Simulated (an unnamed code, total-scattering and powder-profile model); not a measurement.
## Cd₃Cu: G(r) from the structure

Space group Pm-3m (no. 221), a = 4.2615 Å.

```
site  atom    x    y  z
  3c    Cd  1/2  1/2  0
  1a    Cu    0    0  0
```

The structure is made up (other elements in a known structure type) and was relaxed with DFT (PBE) in that symmetry; it need not be stable.

Simulated PDF in the usual small-box form: Gaussian pair peaks weighted by bi bj/⟨b⟩² (atomic numbers for X-rays), the baseline −4πρ₀r, resolution damping and a Fourier cut at Qmax. Settings: X-ray weights (bi = Z), Uiso Cd 0.0042, Cu 0.0055 Å², Qmax 30 Å⁻¹, Qdamp 0.03 Å⁻¹, Qbroad 0.017 Å⁻¹, δ₂ 2.5 Å², r up to 10.0 Å.

Q: Where are the maxima of G(r), and which pairs make the first ones?

| maximum (Å) | G (Å⁻²) | heaviest pairs near it |
| --- | --- | --- |
| 3.01 | 17.2 | Cd–Cd 3.013 Å, 8 per Cd on average; Cd–Cu 3.013 Å, 4 per Cd on average |
| 4.26 | 3.8 | Cd–Cd 4.262 Å, 6 per Cd on average |

Weights bi bj/⟨b⟩² an atom pair: Cd–Cd 1.23, Cd–Cu 0.74, Cu–Cu 0.45.

Maxima of clear prominence from the shortest distance on, r in Å (G in Å⁻²): 3.01 (17.2), 4.26 (3.8), 5.22 (16.4), 6.03 (5.1), 6.74 (10.5), 7.38 (0.0), 7.97 (19.5), 8.51 (-2.3), 9.04 (10.4), 9.53 (4.9).

```text
 1.00  -0.65   1.20  -0.79   1.40  -0.93   1.60  -1.06
 1.80  -1.20   2.00  -1.34   2.20  -1.49   2.40  -1.63
 2.60  -1.78   2.80  -1.40   3.00  16.96   3.20  -1.04
 3.40  -2.39   3.60  -2.47   3.80  -2.56   4.00  -2.58
 4.20   2.41   4.40  -1.05   4.60  -3.01   4.80  -3.12
 5.00  -2.22   5.20  16.02   5.40  -0.86   5.60  -3.61
 5.80  -3.33   6.00   4.74   6.20  -2.57   6.40  -4.08
 6.60   0.65   6.80   7.60   7.00  -4.17   7.20  -3.92
 7.40  -0.07   7.60  -4.61   7.80  -0.59   8.00  18.55
 8.20  -3.96   8.40  -4.09   8.60  -3.30   8.80  -4.93
 9.00   9.00   9.20  -2.08   9.40  -1.84   9.60   2.00
 9.80  -4.81  10.00   3.35
```
(pairs of r in Å and G in Å⁻²)

Partial contributions at the maxima (each with its share of the baseline):

| r (Å) | Cd-Cd | Cd-Cu | Cu-Cu |
| --- | --- | --- | --- |
| 3.00 | 10.7 | 6.3 | -0.1 |
| 4.25 | 4.0 | -0.8 | 0.6 |
| 5.20 | 10.0 | 6.1 | -0.1 |
| 6.05 | 5.1 | -1.1 | 0.7 |
| 6.75 | 6.4 | 4.1 | -0.1 |
| 7.40 | 0.9 | -1.3 | 0.3 |
| 7.95 | 11.8 | 7.2 | -0.1 |
| 8.50 | -1.0 | -1.5 | 0.1 |
| 9.05 | 6.3 | 4.2 | -0.2 |
| 9.55 | 5.4 | -1.6 | 0.8 |

The run (unnamed code, cell relaxation, PBE, spin-polarised, Cd3Cu, 4 atoms, k-mesh 6×6×6, cutoff 420 eV) took 8.2 s on 4 threads of Intel Xeon Platinum 8259CL at 2.50GHz (Skylake/Cascade Lake), shared host.

[Logs are printed without paths, hosts, clocks, repeated set-up lines and the standing remarks that a program may print on its own settings, such as how far it seeks lower states.]

[A formula made up here can match a known compound.]
